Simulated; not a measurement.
## CaTiO3 (model cell, started as cubic perovskite with Ti in the octahedra): from the cell to its phonons

Wanted: phonon frequencies of CaTiO3 (model cell, started as cubic perovskite with Ti in the octahedra) and what follows from them.

Calculated with an electronic-structure code; DFT LDA, scalar-relativistic, plane waves, PAW; PAW set soft_1.

Most raw output is cut from this account.

### 1. The structure

Symmetry: Pm-3m, No. 221, cubic system. The conventional cell has a = 3.850 Å, b = 3.850 Å, c = 3.850 Å, α = 90.00°, β = 90.00°, γ = 90.00°. Ca has 12 O at 2.72 Å nearest. Nearest to Ti lie 6 O at 1.93 Å. O has 2 Ti at 1.93 Å and 4 Ca at 2.72 Å nearest. Farther neighbours and most contacts between anions are not listed.

### 2. Bringing the structure to rest

The cell and atoms are relaxed, since residual forces and stress would shift the frequencies.

Input file input.yaml:

```yaml
crystal:
  lattice:
    - [3.85, 0.0, 0.0]
    - [0.0, 3.85, 0.0]
    - [0.0, 0.0, 3.85]
  atoms:
    - { symbol: Ca, position: [0.0, 0.0, 0.0] }
    - { symbol: Ti, position: [0.5, 0.5, 0.5] }
    - { symbol: O, position: [0.5, 0.5, 0.0] }
    - { symbol: O, position: [0.5, 0.0, 0.5] }
    - { symbol: O, position: [0.0, 0.5, 0.5] }
kpoints:
  mp_grid: { grid: [8, 8, 8] }
hamiltonian:
  xc: lda
  pseudopotentials: { kind: paw, paw: { folder: soft_1 }, xc_functional: pbe }
scf:
  occupations: { method: gaussian, width: 0.02 }
output:
  forces: true
  stress: true
  eigenvalues: true
  write_density: true
  write_potential: true
  elf: true
  volumetric_format: npy
relax:
  adjacent_minimum: "off"
  f_tol: 0.005
  max_steps: 80
  cell: { stress_tol: 0.05 }
```

The run is started by

```bash
$ dft run input.yaml --threads 4 --pin off --max-ram 16384MiB --backend cpu --events-out ev --progress --plain --runs-dir out
```

Run time: 2.5 s. Hardware: 4 threads of AMD EPYC 9R45, shared host; peak memory 0.46 GiB; 8.3 s of CPU time.

Relaxation path:

```tsv
step	energy less that of the first step (eV)	largest force component (eV/Å)	pressure (GPa)	volume (Å³)
1	0.0000	0.0000	-6.82	57.07
2	-0.0475	0.0000	-1.06	55.39
3	-0.0494	0.0000	0.06	55.09
4	-0.0493	0.0000	0.00	55.11
5*	-0.0441	0.0000	-0.17	55.11
6	-0.0443	0.0000	0.00	55.06
7*	-0.0442	0.0000	0.00	55.06
```

Relaxation steps marked * repeat the geometry before them on a plane-wave basis chosen anew for their cell, so energy and pressure can jump there.

The run keeps the 48 symmetry operations that it works with, so distortions that break them were not tested.

```tsv
conventional cell, symmetrised	before	after	change
a (Å)	3.850	3.804	-1.2 %
b (Å)	3.850	3.804	-1.2 %
c (Å)	3.850	3.804	-1.2 %
volume (Å³/atom)	11.41	11.01	-3.5 %
```

This step gave:

- pressure: -0.003067 GPa
- gap on the k-mesh: 1.886 eV
- volume per atom: 11.01 Å³
- direct gap on mesh: 2.303 eV

Valence density in the ac plane at fractional y = 0.500, with atoms of Ti and O within 0.2 Å of it. It is the smooth field of the valence electrons, not physical close to the nuclei.

Ten even steps from '_' (0 e/Å³) to '@' (11 e/Å³), each cell a mean:
```
__________::==++--..________
__________..::::..__________
____________________________
____________________________
....______..::--::________..
==--..____--**##++::____..--
##==..__..==%%@@##--____::++
++--..__..--##%%**::____::==
::..______..--==--..____..::
____________....____________
____________________________
____________......__________
__________..--==--..________
__________::++##==..________
```
Columns run along a (3.8 Å), rows up along c (3.8 Å). Atoms in or near the plane, at fractional coordinates: Ti at (0.50, 0.50), O at (0.50, 0.00), O at (0.00, 0.50).

Electrostatic potential energy in the ac plane at fractional y = 0.500, with atoms of Ti and O within 0.2 Å of it. With pseudopotentials it is smooth inside the atoms' cores, unlike the true potential.

Values in eV, 14 rows by 14 columns, each cell a mean:
```
 14  14  14  14   9 -15 -28 -31 -26  -7  12  14  14  14
 14  14  14  14  12  -1 -16 -21 -14   5  13  14  14  14
 14  14  14  13  11   8   2  -1   4   9  12  13  14  14
 11  12  13  11   7  -1  -8 -10  -6   2   9  12  13  12
-11  -4   8   8  -1 -17 -24 -26 -23 -12   2   9   5  -7
-29 -25  -6   3 -12 -27 -32 -33 -31 -23  -6   4 -14 -26
-33 -29 -14   0 -16 -30 -33 -34 -33 -26 -10  -1 -21 -31
-31 -26  -9   2 -13 -28 -33 -33 -32 -24  -8   2 -16 -28
-19 -12   4   7  -5 -21 -28 -30 -27 -17  -1   8  -1 -15
  7  10  12  11   5  -5 -13 -16 -12  -1   7  11  12   9
 14  14  14  13  11   7   2   0   3   8  11  13  14  14
 14  14  14  14  12   4  -9 -14  -6   8  13  14  14  14
 14  14  14  14  10 -12 -26 -29 -25  -4  12  14  14  14
 13  14  14  14   7 -19 -31 -33 -29 -11  11  14  14  14
```
Columns run along a (3.8 Å; values clipped at the 3rd and 97th percentile), rows up along c (3.8 Å). Atoms in or near the plane, at fractional coordinates: Ti at (0.50, 0.50), O at (0.50, 0.00), O at (0.00, 0.50).

ELF in the ac plane at fractional y = 0.500, with atoms of Ti and O within 0.2 Å of it. It is the smooth field of the valence electrons, not physical close to the nuclei.

Ten even steps from '_' (0.02) to '@' (0.81), each cell a mean:
```
____..++@@@@%%**%%@@%%==____
______--##@@@@@@@@@@**::____
==--....--++******==::..::==
%%##==..__..::--::..__::**%%
@@@@%%--..==##%%**--..==@@@@
##@@@@==--%%@@%%@@**::**@@%%
==##@@====@@%%##%%%%--**@@**
**%%@@==--%%%%%%@@##::**@@%%
@@@@%%--::**%%@@%%==..++@@@@
@@%%**::__::--==--..__--##@@
**==::..::--======--....--++
....__::**%%@@@@@@%%==..__..
____..==%%@@%%##@@@@##--____
____..**@@@@**==##@@%%==____
```
Columns run along a (3.8 Å), rows up along c (3.8 Å). Atoms in or near the plane, at fractional coordinates: Ti at (0.50, 0.50), O at (0.50, 0.00), O at (0.00, 0.50).

In this step the volume went from 11.41 to 11.01 Å³/atom.

### 3. Relaxing to small forces for the phonons

Phonons need a cell at rest on their own settings, so the relaxation is repeated with tight tolerances on forces and stress on the k mesh and occupations of the first response run.

input.yaml, the sections that differ from step 2:

```yaml
crystal:
  lattice:
    - [3.8043919271, 0.0, 0.0]
    - [0.0, 3.8043919271, 0.0]
    - [0.0, 0.0, 3.8043919271]
  atoms:
    - { symbol: Ca, position: [0.0, 0.0, 0.0] }
    - { symbol: Ti, position: [0.5, 0.5, 0.5] }
    - { symbol: O, position: [0.5, 0.5, 0.0] }
    - { symbol: O, position: [0.5, 0.0, 0.5] }
    - { symbol: O, position: [0.0, 0.5, 0.5] }
scf:
  occupations: { method: fixed }
output:
  forces: true
  stress: true
  eigenvalues: true
relax:
  adjacent_minimum: "off"
  f_tol: 0.001
  max_steps: 60
  cell: { stress_tol: 0.01 }
# kpoints, hamiltonian: as in step 2
```

Elapsed: 0.77 s, on 4 threads; peak memory 0.44 GiB; 2.5 s of CPU time.

Little changed from the start: no atom moved by 0.005 Å and no cell edge by 0.1 %.

This step gave:

```yaml
pressure: -0.003068 GPa
```

The forces vanish by symmetry and the pressure is -0.003 GPa, within the tolerances set. The cell now holds 11.01 Å³/atom.

### 4. Zone-centre response

The zone centre comes first: it holds the modes that light can see, as far as symmetry allows. The response to a homogeneous field gives the Born charges and the dielectric tensor.

input.yaml: that of step 3 with these lines changed.

```diff
@@ -19,9 +19,6 @@
 output:
-  forces: true
-  stress: true
   eigenvalues: true
-relax:
-  adjacent_minimum: "off"
-  f_tol: 0.001
-  max_steps: 60
-  cell: { stress_tol: 0.01 }
+phonons:
+  method: dfpt
+  dielectric: true
+  rigid_motions: translations
```

Elapsed: 17 s, on 4 threads; peak memory 1.2 GiB; 60 s of CPU time.

Numbers from this step:

- sum-rule residual before enforcement: 1.26e-4 eV/Å²
- miss of the charge sum rule: 0.001516 e
- estimated error of the dielectric tensor: 0.01711
- estimated error of the Born charges: 0.02773 e
- point group: m-3m
- highest optical mode at the zone centre (no LO-TO term): 614.8 cm⁻¹
- lowest optical zone-centre mode: -146.8 cm⁻¹
- mean high-frequency dielectric constant: 6.284
- largest Born charge (third of the trace): 7.278 e
- top of the zone-centre spectrum with the field: 859.0 cm⁻¹

Without the LO-TO term. Patterns of degenerate modes are one choice out of their space. The modes at Γ (shares of kinetic energy by element, %) (negative means imaginary):

```tsv
mode	frequency (cm⁻¹)	symmetry	Ca %	Ti %	O %
1	-146.8	T1u	34	5	61
2	-146.8	T1u	34	5	61
3	-146.8	T1u	34	5	61
4	0.0	acoustic	29	35	35
5	0.0	acoustic	29	35	35
6	0.0	acoustic	29	35	35
7	131.1	T2u	0	0	100
8	131.1	T2u	0	0	100
9	131.1	T2u	0	0	100
10	185.2	T1u	36	58	6
11	185.2	T1u	36	58	6
12	185.2	T1u	36	58	6
13	614.8	T1u	0	2	98
14	614.8	T1u	0	2	98
15	614.8	T1u	0	2	98
```

Displacements in mode 3 (-146.8 cm⁻¹), the largest set to 1:
```
Ca1 -0.27  0.72 -0.65
Ti2 -0.09  0.25 -0.22
O3   0.37 -1.00  0.50
O4   0.37 -0.55  0.90
O5   0.21 -1.00  0.90
```

Displacements in mode 7 (131.1 cm⁻¹), the largest set to 1:
```
Ca1  0.00  0.00  0.00
Ti2  0.00  0.00  0.00
O3   0.00  0.00  0.00
O4   0.00  0.00 -1.00
O5   0.00  0.00  1.00
```

Optical modes at the zone centre, without and with the macroscopic field of the longitudinal modes; each column is sorted by frequency, so a row need not hold one and the same mode. Modes with and without the field, by row:

```tsv
rank among optical modes	no field (cm⁻¹)	q along (1, 0, 0) (cm⁻¹)
1	-146.8	-146.8
2	-146.8	-146.8
3	-146.8	131.1
4	131.1	131.1
5	131.1	131.1
6	131.1	135.6
7	185.2	185.2
8	185.2	185.2
9	185.2	430.4
10	614.8	614.8
11	614.8	614.8
12	614.8	859
```

Born charge (rows field, columns displacement) (e), principal values of the symmetric part by kind of site:

```tsv
atom	atoms with these values	low	middle	high	mean
Ca1	1	2.58	2.58	2.58	2.58
Ti2	1	7.28	7.28	7.28	7.28
O3	3	-5.76	-2.05	-2.05	-3.29
```

In full for Ca1:

```
2.58 0.00 0.00
0.00 2.58 0.00
0.00 0.00 2.58
```

High-frequency dielectric tensor:

```
6.28 0.00 0.00
0.00 6.28 0.00
0.00 0.00 6.28
```

Transverse modes; imaginary modes are left out. Lines of the infrared spectrum (strongest = 100):

```tsv
position (cm⁻¹)	label	relative intensity
131	T2u	0.0
185	T1u	48
615	T1u	100
```

Before it was imposed, the acoustic sum rule was missed by 1.3e-4 eV/Å² and the charge sum rule by 0.0015 e. Small misses are needed for a sound result but don't prove that mesh and cutoff are converged. The lowest optical mode is imaginary, 146.8i cm⁻¹, so the energy falls along it.

### 5. Phonons on a q mesh

Stability and thermal properties need the whole zone. Linear response on a 4×4×4 q mesh gives force constants as far as a supercell of that size would, and the tensors from the zone-centre run are typed in so that the long-range dipole term is interpolated apart.

input.yaml, the sections that differ from step 4:

```yaml
phonons:
  method: dfpt
  qmesh: [4, 4, 4]
  temperatures: { t_max: 1000, t_step: 50 }
  qpath:
    path:
      - [[0.0, 0.0, 0.0], [0.0, 0.5, 0.0], [0.5, 0.5, 0.0], [0.0, 0.0, 0.0], [0.5, 0.5, 0.5], [0.0, 0.5, 0.0]]
      - [[0.5, 0.5, 0.5], [0.5, 0.5, 0.0]]
    npoints: 10
  non_analytic_term:
    high_frequency_dielectric_tensor: [[6.2836, 0.0, 0.0], [0.0, 6.2836, 0.0], [0.0, 0.0, 6.2836]]
    born_effective_charges:
      - { species: Ca, tensor: [[2.5814, 0.0, 0.0], [0.0, 2.5814, 0.0], [0.0, 0.0, 2.5814]] }
      - { species: Ti, tensor: [[7.278, 0.0, 0.0], [0.0, 7.278, 0.0], [0.0, 0.0, 7.278]] }
      - { species: O, tensor: [[-2.0488, 0.0, 0.0], [0.0, -2.0488, 0.0], [0.0, 0.0, -5.7617]] }
      - { species: O, tensor: [[-2.0488, 0.0, 0.0], [0.0, -5.7617, 0.0], [0.0, 0.0, -2.0488]] }
      - { species: O, tensor: [[-5.7617, 0.0, 0.0], [0.0, -2.0488, 0.0], [0.0, 0.0, -2.0488]] }
    source: "zone-centre run at this cell"
# crystal, kpoints, hamiltonian, scf, output: as in step 4
```

Wall time 2.9 min (4 threads); peak memory 2 GiB; 11 min of CPU time.

This step gave:

* sum-rule residual before enforcement: 1.63e-5 eV/Å²
* lowest frequency on the path: -221.1 cm⁻¹
* highest frequency on the path or at a solved wavevector: 918.3 cm⁻¹
* lowest mode on the q mesh (acoustic modes at Γ apart): -221.2 cm⁻¹

Frequencies (cm⁻¹) solved at each irreducible wavevector; negative means imaginary. Frequencies by wavevector, by row:

```tsv
q in reciprocal lattice units	star	mode 1	mode 2	mode 3	mode 4	mode 13	mode 14	mode 15
0 0 0	1	-146.8	-146.8	-146.8	0	614.8	614.8	614.8
0 0 0.25	6	-100.5	-100.5	71	71	606.1	606.1	854.6
0 0 -0.5	3	39.1	39.1	73.2	73.2	595.9	595.9	838.6
0 0.25 0.25	12	-108.2	-48.6	23.1	102	597.1	622	875.3
0 0.25 -0.5	12	-117.2	45.9	60.5	60.6	586.8	614.8	870.4
0 -0.5 -0.5	3	-209.3	-28.1	-28.1	76.7	576.1	607	882.6
0.25 0.25 0.25	8	-96.1	-94.8	-94.8	72.6	610.3	610.3	894.8
0.25 0.25 -0.5	12	-137.8	-101.7	-81.9	67.7	597.5	604.7	895.4
0.25 -0.5 -0.5	6	-215.2	-124.4	-124.4	86.7	587.6	593.1	905.8
-0.5 -0.5 -0.5	1	-221.2	-221.2	-221.2	95.3	577.7	577.7	918.3
```

Interpolated from a 4×4×4 q mesh, with the LO-TO term (at Γ the limit along the path; where Γ stands inside the path, tables give the limit on arrival). Phonon branches along the path, in cm⁻¹:

```tsv
point	branch 1	branch 2	branch 3	branch 4	branch 12	branch 13	branch 14	branch 15
Γ	-147	-147	0	0	430	615	615	859
halfway	-100	-100	71	71	478	606	606	855
X	39	39	73	73	539	596	596	839
halfway	-117	46	60	61	526	587	615	870
M	-209	-28	-28	77	506	576	607	883
halfway	-108	-49	23	102	475	597	622	875
Γ	-147	-147	0	0	430	615	615	859
halfway	-96	-95	-95	73	471	610	610	895
R	-221	-221	-221	95	458	578	578	918
halfway	-138	-102	-82	68	511	598	605	895
X	39	39	73	73	539	596	596	839
jump to R	-221	-221	-221	95	458	578	578	918
halfway	-215	-124	-124	87	488	588	593	906
M	-209	-28	-28	77	506	576	607	883
```

Tetrahedra on a 16×16×16 mesh, mean over bins of 10 cm-1. Interpolated from a 4×4×4 q mesh. Table of phonon density of states by wavenumber; read off at these points:

```tsv
wavenumber (cm⁻¹)	phonon density of states (1/cm⁻¹/cell)
-225	3.0e-5
-195	0.00766
-165	0.00769
-135	0.00889
-105	0.015
-65	0.0130
-35	0.0142
-5	0.00663
25	0.00721
55	0.00908
85	0.0566
115	0.0185
145	0.0235
155	0.0273
175	0.0175
215	0.0238
245	0.0151
275	0.0182
305	0.0189
335	0.0183
365	0.0172
395	0.0165
425	0.0153
455	0.0103
485	0.0190
525	0.00842
555	0
585	0.0259
615	0.0588
645	0
675	0
705	0
735	0
765	0
805	1.0e-5
835	7.0e-5
865	0.0156
885	0.0230
895	0.0138
925	0
```

The partial phonon density of states has structure finer than the step of the table below, so its rows give means over 50 cm⁻¹, whole bins alone (the curve runs from -229 to 956 cm⁻¹). Peaks (cm⁻¹: height): Ca -35.1: 0.00976, 84.1: 0.0312; O -131.9: 0.0121, 277.7: 0.0134, 605.5: 0.0546, 881.0: 0.0172; Ti 158.6: 0.0105, 218.2: 0.0111, 277.7: 0.00859, 337.3: 0.00671, 411.8: 0.00624, 493.7: 0.0115.

Phonopy on the run's constants, 15x15x15 mesh, Gaussian sigma 8.5 cm-1. Interpolated from a 4×4×4 q mesh. Partial phonon density of states against wavenumber; means over each step; values in 1/cm⁻¹/cell:

```tsv
wavenumber (cm⁻¹)	Ca	O	Ti
-200	1.5e-5	0.00579	1.5e-5
-150	5.7e-4	0.00799	8.7e-5
-100	0.00484	0.00742	2.8e-4
-50	0.00770	0.00528	3.0e-4
0	0.00380	0.00123	1.4e-4
50	0.0145	0.00485	0.00114
100	0.0180	0.0108	0.00310
150	0.00342	0.0113	0.00799
200	0.00183	0.0112	0.00725
250	0.00116	0.00990	0.00505
300	0.00105	0.0125	0.00553
350	8.9e-4	0.0114	0.00579
400	8.0e-4	0.0104	0.00500
450	5.7e-4	0.00562	0.00565
500	6.9e-4	0.00537	0.00980
550	3.9e-5	0.00162	0.00131
600	2.0e-5	0.0364	3.6e-4
650	1.9e-6	0.00215	1.5e-5
700	0	0	0
750	0	0	0
800	0	1.8e-5	3.6e-7
850	9.7e-5	0.00735	6.3e-4
900	5.2e-5	0.0111	5.7e-4
```

Symmetry leaves 10 wavevectors to solve. The lowest mode among them, the acoustic zeros apart, lies at q = (-0.5, -0.5, -0.5) and is imaginary, 221.2i cm⁻¹, so the energy falls along it.

### 6. Summary of results

```
space group after relaxation (within 0.01 Å)            : Pm-3m
volume per atom                                         : 11.0 Å³
gap on the k-mesh                                       : 1.89 eV
highest optical mode at the zone centre (no LO-TO term) : 615 cm⁻¹
top of the zone-centre spectrum with the field          : 859 cm⁻¹
lowest optical zone-centre mode                         : -147 cm⁻¹
mean high-frequency dielectric constant                 : 6.28
largest Born charge (third of the trace)                : 7.28 e
lowest mode on the q mesh (acoustic modes at Γ apart)   : -221 cm⁻¹
highest frequency on the path or at a solved wavevector : 918 cm⁻¹
imaginary modes on the 4×4×4 q mesh                     : yes
```

In words: Modes are clearly imaginary (beyond 10i cm⁻¹) at 9 of the 10 irreducible wavevectors, most at q = (-0.5, -0.5, -0.5) (221.2i cm⁻¹), so this structure is not a minimum of the energy. Without the field, the optical modes at Γ span -147 to 615 cm⁻¹ (negative means imaginary). The highest mode in this list at Γ, 614.8 cm⁻¹, is mostly motion of O (98 % of the kinetic energy). With the macroscopic field of the longitudinal modes the top of the zone-centre spectrum lies at 859 cm⁻¹, against 615 cm⁻¹ without it. Among the real modes, the strongest infrared line is at 615 cm⁻¹. The PAW files were made for PBE and serve the other functionals too. The starting cell was built on a prototype and not taken from a measurement, so the phase need not exist. These are harmonic frequencies at zero temperature: anharmonic shifts, linewidths and thermal expansion are left out.

[Logs are printed without paths, hosts, clocks, repeated set-up lines and the standing remarks that a program may print on its own settings, such as how far it seeks lower states.]

[Hosts, paths, dates, database ids (printed as entryN), source tags and the programs' standing remarks are cut or masked in the printed files.]
